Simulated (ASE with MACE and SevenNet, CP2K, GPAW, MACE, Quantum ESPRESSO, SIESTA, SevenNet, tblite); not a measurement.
# Running random packing of 40Si3N4-60SiO2 (mol %) (69 atoms) with machine-learned potentials

Aim: run random packing of 40Si3N4-60SiO2 (mol %) (69 atoms) in machine-learned potentials and see how near its forces come to a plane-wave reference.

Calculated with ASE with MACE and SevenNet; the method is named at each step.

## 1. Set-up

The cell holds 69 atoms: 27 Si, 24 N and 18 O. Cell: a = 9.700 Å, b = 9.700 Å, c = 9.700 Å, α = 90.0°, β = 90.0°, γ = 90.0°. 69 atoms (27 Si, 24 N, 18 O) packed at random in a cube at 2.52 g/cm³ and pushed apart as soft spheres, cations and anions kept from their own kind; a start for melting by ab initio MD, not an equilibrated structure. Then every atom was moved at random, 0.03 Å r.m.s. a Cartesian component.

The yardstick, on the same geometry:

| Property | Result |
| --- | --- |
| method | Kohn-Sham DFT, PBE, SSSP efficiency 1.3.0 pseudopotentials, plane waves (Quantum ESPRESSO 7.5); sssp-pbe-1.3.0-efficiency, cutoffs 60/480 Ry, Γ point |
| r.m.s. force component | 1.567 eV/Å |
| longest force | 5.237 eV/Å |
| pressure | -19.56 GPa |
| time | 5.1 min on 4 MPI ranks of Intel Xeon Platinum 8375C at 2.90GHz (Ice Lake), shared host |
| CPU time | 20 min |

## 2. MACE MP-0b3 medium potential

Method: machine-learned interatomic potential MACE MP-0b3 medium, trained on PBE(+U) plane-wave data.

File run.py:

```python
import numpy as np
from ase.io import read
import mlip  # loads the published weights by name

atoms = read("structure.xyz")
atoms.calc = mlip.calc("mace-mp-0b3-medium")
energy = atoms.get_potential_energy()
forces = atoms.get_forces()
print(f"energy {energy:.6f} eV")
print("forces (eV/A)")
for i, (a, f) in enumerate(zip(atoms, forces)):
    print(f"{i:4d} {a.symbol:2s} {f[0]:10.5f} {f[1]:10.5f} {f[2]:10.5f}")
stress = -atoms.get_stress(voigt=False) * 160.21766
print("stress (GPa, compression positive)")
for row in stress:
    print(" ".join(f"{x:10.4f}" for x in row))
```

File structure.xyz:

```xyz
69
Lattice="9.70030 0.00000 0.00000 0.00000 9.70030 0.00000 0.00000 0.00000 9.70030" Properties=species:S:1:pos:R:3 pbc="T T T"
Si 2.38375 1.73102 4.17239
Si 7.06473 8.20248 3.97111
Si 2.26162 5.56390 1.18703
Si 9.28707 7.39861 1.78670
Si 1.60841 8.65674 4.31421
Si 6.43925 0.77117 5.47155
Si 0.61810 2.78758 5.67720
Si 4.51927 7.28328 4.23166
Si 4.56108 0.46804 2.48473
Si 4.42033 3.99749 3.13291
Si 1.53750 2.41634 0.68387
Si 4.36281 5.54760 9.34022
Si 2.04133 5.83851 4.45447
Si 7.09257 5.52839 0.25774
Si 9.23333 0.15094 0.39538
Si 7.61202 8.20160 7.02108
Si 7.27222 5.37688 6.71852
Si 6.53441 3.26609 1.81512
Si 6.18249 2.98614 7.28861
Si 2.98265 8.99800 9.66965
Si 6.92301 8.72658 9.50532
Si 7.13942 0.57271 1.98536
Si 3.41402 3.04201 6.19966
Si 9.42937 2.42081 8.21198
Si 1.21991 4.46776 8.70990
Si 9.00750 4.55817 1.73597
Si 3.07092 7.17415 7.19025
N 4.59610 8.38989 2.28946
N 2.70570 5.53538 8.60291
N 5.33924 1.39170 7.27901
N 0.36376 4.87023 4.18403
N 9.55053 7.10518 5.37591
N 1.46378 2.07169 7.11177
N 2.29218 4.75247 2.76691
N 3.82075 4.18607 0.80803
N 1.67961 9.19278 7.17977
N 8.66955 8.39047 8.67090
N 0.31856 8.13739 3.18461
N 8.27940 1.13105 8.74084
N 1.86498 7.41278 1.02833
N 9.18871 5.60668 0.28936
N 3.12621 2.09410 2.15376
N 7.77848 2.14406 6.18239
N 1.11893 0.21641 1.95907
N 7.25980 6.41558 4.40985
N 4.26144 6.68855 5.90157
N 4.52538 4.45127 6.61512
N 6.19345 7.08869 7.18007
N 4.29296 8.23429 8.09092
N 1.87361 5.55885 6.32624
N 0.76603 2.90660 2.96849
O 8.15980 3.54177 3.69417
O 4.13349 1.64003 4.71493
O 5.07112 5.64654 3.38744
O 6.30228 1.36706 3.92464
O 8.43228 9.36554 5.96753
[... 9 atom lines left out ...]
O 0.60704 7.10605 7.70592
O 6.73269 7.50619 1.15948
O 8.28221 0.46930 3.17724
O 2.72860 1.27452 8.94406
```

Command:

```
> OMP_NUM_THREADS=1 python run.py > output.txt
```

Log:

```text
energy -404.085133 eV
forces (eV/A)
   0 Si    2.84532   -3.01888   -2.29655
   1 Si    0.47205   -1.42538    0.36948
   2 Si    1.52273    0.68195   -0.75394
   3 Si    1.48234    0.67910   -0.17350
   4 Si   -1.90501    0.85143   -0.71502
   5 Si    0.70883    2.06069    2.06328
   6 Si   -1.80273    0.72513    0.54595
   7 Si    1.17021   -1.17480   -0.83010
   8 Si   -1.43216    0.50306    0.63957
   9 Si    0.17837    1.79581   -2.22577
  10 Si    3.28526   -2.06471    0.75310
  11 Si   -0.16733   -1.66838    0.55951
  12 Si   -2.03792   -0.08352    0.65639
  13 Si   -0.26174    0.18303    0.92306
  14 Si   -0.84625   -0.31122   -0.37155
  15 Si    2.45608    0.74680   -0.00718
  16 Si   -0.61945    1.32978    0.84548
  17 Si    1.89864   -0.32991    0.50881
  18 Si    0.00468   -0.07944   -1.12133
  19 Si    0.09235    0.39999   -1.91302
  20 Si    0.68538    0.94604    1.22631
  21 Si    0.46681    1.23092    1.27489
  22 Si    3.52058   -0.20000    1.89074
  23 Si   -0.08758   -1.51391   -1.10668
[...]
61 O     0.48580    0.43623   -2.34267
  62 O     1.17056   -0.20167   -0.61539
  63 O     0.70490   -3.16739    1.35541
  64 O    -1.98707   -0.47620   -0.86286
  65 O     0.86882    0.69514   -1.69631
  66 O     0.83095    0.15714   -3.28597
  67 O    -0.04502   -0.99780   -1.20790
  68 O    -0.79809   -2.34381    3.14852
stress (GPa, compression positive)
  -19.1097    -1.0948    -0.2829
   -1.0948   -22.2719     1.8426
   -0.2829     1.8426   -15.8316
```

Banners, paths, timers and routine set-up lines are dropped from the logs unmarked, and long logs keep their key lines alone; longer cuts are marked.

Compared with the plane-wave run:

```
r.m.s. force component                  : 1.44 eV/Å
r.m.s. difference of force components   : 586.5 meV/Å
longest difference of force vectors     : 1986 meV/Å
force difference over r.m.s. force      : 37.42 %
slope of forces against the reference's : 0.852
correlation of force components         : 0.9274
pressure                                : -19.07 GPa
pressure difference                     : 0.4856 GPa
```

Length of the force difference by element (eV/Å):

```csv
element,atoms,mean,most
N,24,1.1,2.0
O,18,0.82,1.6
Si,27,0.93,1.8
```

Local excerpt of 11 atoms (numbers count through the whole input) about N29, picked at random; x, y, z are measured from there.

```csv
atom,x,y,z,distance (Å),bonds,Fx,Fy,Fz (eV/Å)
N29,0.00,0.00,0.00,0.00,2,-0.01,0.32,1.03
Si12,1.66,0.01,0.74,1.81,2,-0.17,-1.67,0.56
Si25,-1.49,-1.07,0.11,1.83,1,-0.08,1.72,-1.31
Si27,0.37,1.64,-1.41,2.19,2,-0.75,-0.52,-0.78
Si3,-0.44,0.03,2.28,2.33,2,1.52,0.68,-0.75
N50,-0.83,0.02,-2.28,2.42,1,0.29,1.85,-1.70
N35,1.12,-1.35,1.91,2.59,1,-0.38,3.19,-0.31
O66,-2.10,1.57,-0.90,2.77,0,0.87,0.70,-1.70
O62,1.36,-2.50,-0.14,2.85,0,0.49,0.44,-2.34
N47,1.82,-1.08,-1.99,2.90,1,-0.36,-3.38,-0.08
N40,-0.84,1.88,2.13,2.96,1,-0.06,-0.70,0.11
```

Atoms are counted from 1 here, from 0 in the log.

Forces lie 37 % from the reference's.

## 3. MACE MPA-0 medium potential

Method: machine-learned interatomic potential MACE MPA-0 medium, trained on PBE(+U) plane-wave data.

Edit run.py of step 2 so:

```diff
@@ -5,3 +5,3 @@
 atoms = read("structure.xyz")
-atoms.calc = mlip.calc("mace-mp-0b3-medium")
+atoms.calc = mlip.calc("mace-mpa-0-medium")
 energy = atoms.get_potential_energy()
```

structure.xyz is that of step 2.

Log:

```text
energy -392.640159 eV
forces (eV/A)
   0 Si    1.74561   -3.27362   -2.89434
   1 Si    0.79005   -1.77724    1.07741
   2 Si    1.61820    0.99540   -0.22947
   3 Si    2.40084    0.82042   -0.39451
   4 Si   -2.21182    0.79387   -0.38035
   5 Si    0.72967    1.63442    1.94093
   6 Si   -2.44311    0.77124   -0.05439
   7 Si    0.62039   -1.37217   -1.35018
   8 Si   -1.65432   -0.06725    0.44169
   9 Si   -0.81520    1.58045   -2.96234
  10 Si    2.80223   -2.33204    1.22968
  11 Si   -1.38064   -1.93146    0.20513
  12 Si   -2.50331   -0.64310    0.54107
  13 Si    0.25476   -0.80791    0.46028
  14 Si   -0.46038    0.36498   -0.16974
  15 Si    2.64426    0.92627   -0.05637
  16 Si   -0.61348    2.01443    0.25028
  17 Si    1.88272    0.44575    0.78365
  18 Si   -0.26674   -0.38668   -0.91481
  19 Si   -0.13844   -0.13144   -1.53717
  20 Si    0.28473    0.33165    0.73678
  21 Si    1.24038    1.28616    0.46583
  22 Si    2.70400   -0.10231    2.10518
  23 Si    0.84839   -0.47493   -1.09783
[...]
61 O    -0.07828    0.69167   -1.60151
  62 O     1.33233   -0.07655   -0.76142
  63 O     0.68564   -3.05212    0.84806
  64 O    -1.76826   -1.44994   -1.47379
  65 O     0.55253    0.56067   -0.66509
  66 O     0.94418    0.35040   -2.64584
  67 O    -0.54516   -1.40856   -1.35943
  68 O    -0.85111   -2.04742    3.69572
stress (GPa, compression positive)
  -19.5085    -1.1120    -0.8294
   -1.1120   -22.4367     3.1131
   -0.8294     3.1131   -18.7413
```

Compared with the plane-wave run:

```
r.m.s. force component                  : 1.504 eV/Å
r.m.s. difference of force components   : 446.6 meV/Å
longest difference of force vectors     : 1813 meV/Å
force difference over r.m.s. force      : 28.49 %
slope of forces against the reference's : 0.9196
correlation of force components         : 0.9586
pressure                                : -20.23 GPa
pressure difference                     : -0.6721 GPa
```

Against the first run (37 %), the force difference from the reference is 28 %.

## 4. SevenNet 0 potential

Method: machine-learned interatomic potential SevenNet 0, trained on PBE(+U) plane-wave data.

Edit run.py of step 3 so:

```diff
@@ -5,3 +5,3 @@
 atoms = read("structure.xyz")
-atoms.calc = mlip.calc("mace-mpa-0-medium")
+atoms.calc = mlip.calc("7net-0")
 energy = atoms.get_potential_energy()
```

structure.xyz is that of step 3.

Log:

```text
energy -386.529724 eV
forces (eV/A)
   0 Si    2.77963   -3.45824   -2.43285
   1 Si    0.42223   -0.39741    0.26610
   2 Si    1.96091    1.32978   -0.26346
   3 Si    2.91610    1.08764    0.05974
   4 Si   -1.95665    1.76686   -0.03576
   5 Si    1.22150    2.00071    2.06415
   6 Si   -1.16298    0.40403    0.07762
   7 Si    1.52668   -1.95083   -0.93081
   8 Si   -1.86736    0.52950    1.12624
   9 Si   -0.98462    2.65605   -2.49065
  10 Si    3.62841   -2.84986    0.96188
  11 Si   -2.05520   -2.61125    0.22307
  12 Si   -1.90857   -1.31705    0.32737
  13 Si    0.42487    0.29684    0.37377
  14 Si   -0.81549    0.37955   -1.25460
  15 Si    3.02846    1.45948    1.04155
  16 Si   -0.43899    0.97630    1.06688
  17 Si    2.63925   -0.41528    0.07612
  18 Si   -0.52522   -0.26229   -0.56754
  19 Si    0.37103    1.19476   -2.31815
  20 Si   -0.33760    0.63073    1.29579
  21 Si    1.20460    1.63057    1.24276
  22 Si    2.42751   -1.05046    1.59138
  23 Si    0.23220   -0.78272   -1.46895
[...]
61 O     0.25356    0.93440   -1.55902
  62 O     0.84537   -0.27353   -0.67986
  63 O     0.69085   -3.35357    1.19203
  64 O    -1.99743   -0.78628   -1.75004
  65 O     0.45422    0.58469   -0.81168
  66 O     1.83652   -0.45847   -3.17464
  67 O    -0.61072   -1.98081   -1.49615
  68 O    -1.29665   -2.40651    3.89535
stress (GPa, compression positive)
  -20.7566    -0.8595    -0.0528
   -0.8595   -23.5009     1.7699
   -0.0528     1.7699   -20.6970
```

Numbers from this run, and their distance from the reference:

| Item | Value |
| --- | --- |
| r.m.s. force component | 1.659 eV/Å |
| r.m.s. difference of force components | 578.7 meV/Å |
| longest difference of force vectors | 2311 meV/Å |
| force difference over r.m.s. force | 36.92 % |
| slope of forces against the reference's | 0.9917 |
| correlation of force components | 0.9372 |
| pressure | -21.65 GPa |
| pressure difference | -2.095 GPa |

Against the first run (37 %), the force difference from the reference is 37 %.

## 5. The ladder

Differences are against the plane-wave reference, forces as r.m.s. over components; share is that over the reference's r.m.s. force, slope the least-squares factor from reference forces to these. Total energies of different programs have different zeros and aren't compared.

```csv
run,"Δ force, r.m.s. (meV/Å)",share (%),slope,Δ pressure (GPa),cores,CPU time,memory (GiB)
reference,-,-,-,-,4,20 min,3.0
MACE MP-0b3 medium potential,587,37.4,0.852,0.486,1,-,-
MACE MPA-0 medium potential,447,28.5,0.920,-0.672,1,-,-
SevenNet 0 potential,579,36.9,0.992,-2.09,1,-,-
```

CPU time is summed over cores on a shared host, where runs went side by side, so it is rough. Memory under MPI is the largest rank's times the ranks.

A second geometry, displaced anew (every atom was moved at random, 0.08 Å r.m.s. a Cartesian component), gives an energy difference that all programs can be tested on. The reference puts it at 11.35 meV/atom.

```csv
run,energy less the first geometry's (meV/atom),error (meV/atom),force share at the second geometry (%)
MACE MP-0b3 medium potential,14.59,3.24,31.1
MACE MPA-0 medium potential,8.409,-2.94,21.8
SevenNet 0 potential,5.867,-5.48,28.4
```

## 6. Summary of results

```yaml
nearest_in_forces: MACE MPA-0 medium potential, 28 %
```

**Reading.** Machine-learned potentials differ by 28 % (MACE MPA-0 medium potential) to 37 % (MACE MP-0b3 medium potential); they were trained on other programs' data. The energy difference between the two geometries, 11.3 meV/atom in the reference, is met best by MACE MPA-0 medium potential (-2.94) and worst by SevenNet 0 potential (-5.48). The reference's pressure holds the uncorrected Pulay stress of its 60 Ry basis, so small pressure differences, and their order, may be the reference's own error. Machine-learned potentials mimic data converged in k, so the reference's own k-point error enters their differences. The reference's stress is far from hydrostatic: its diagonal is -18.1, -22.9, -17.6 GPa, compression counted positive. The reference's pressure of -20 GPa says that the cell would shrink at this level of theory. The electronic-structure runs sample only Γ, in a cell whose shortest periodic width is 10 Å, which is coarse for a cell with partly filled levels.

[Also dropped from logs without a mark: logging warnings of Python, and SIESTA's first energy breakdown and zero terms.]

[Logs are printed without paths, hosts, clocks, repeated set-up lines and the standing remarks that a program may print on its own settings, such as how far it seeks lower states.]

[Hosts, paths, dates, database ids (printed as entryN), source tags and the programs' standing remarks are cut or masked in the printed files.]
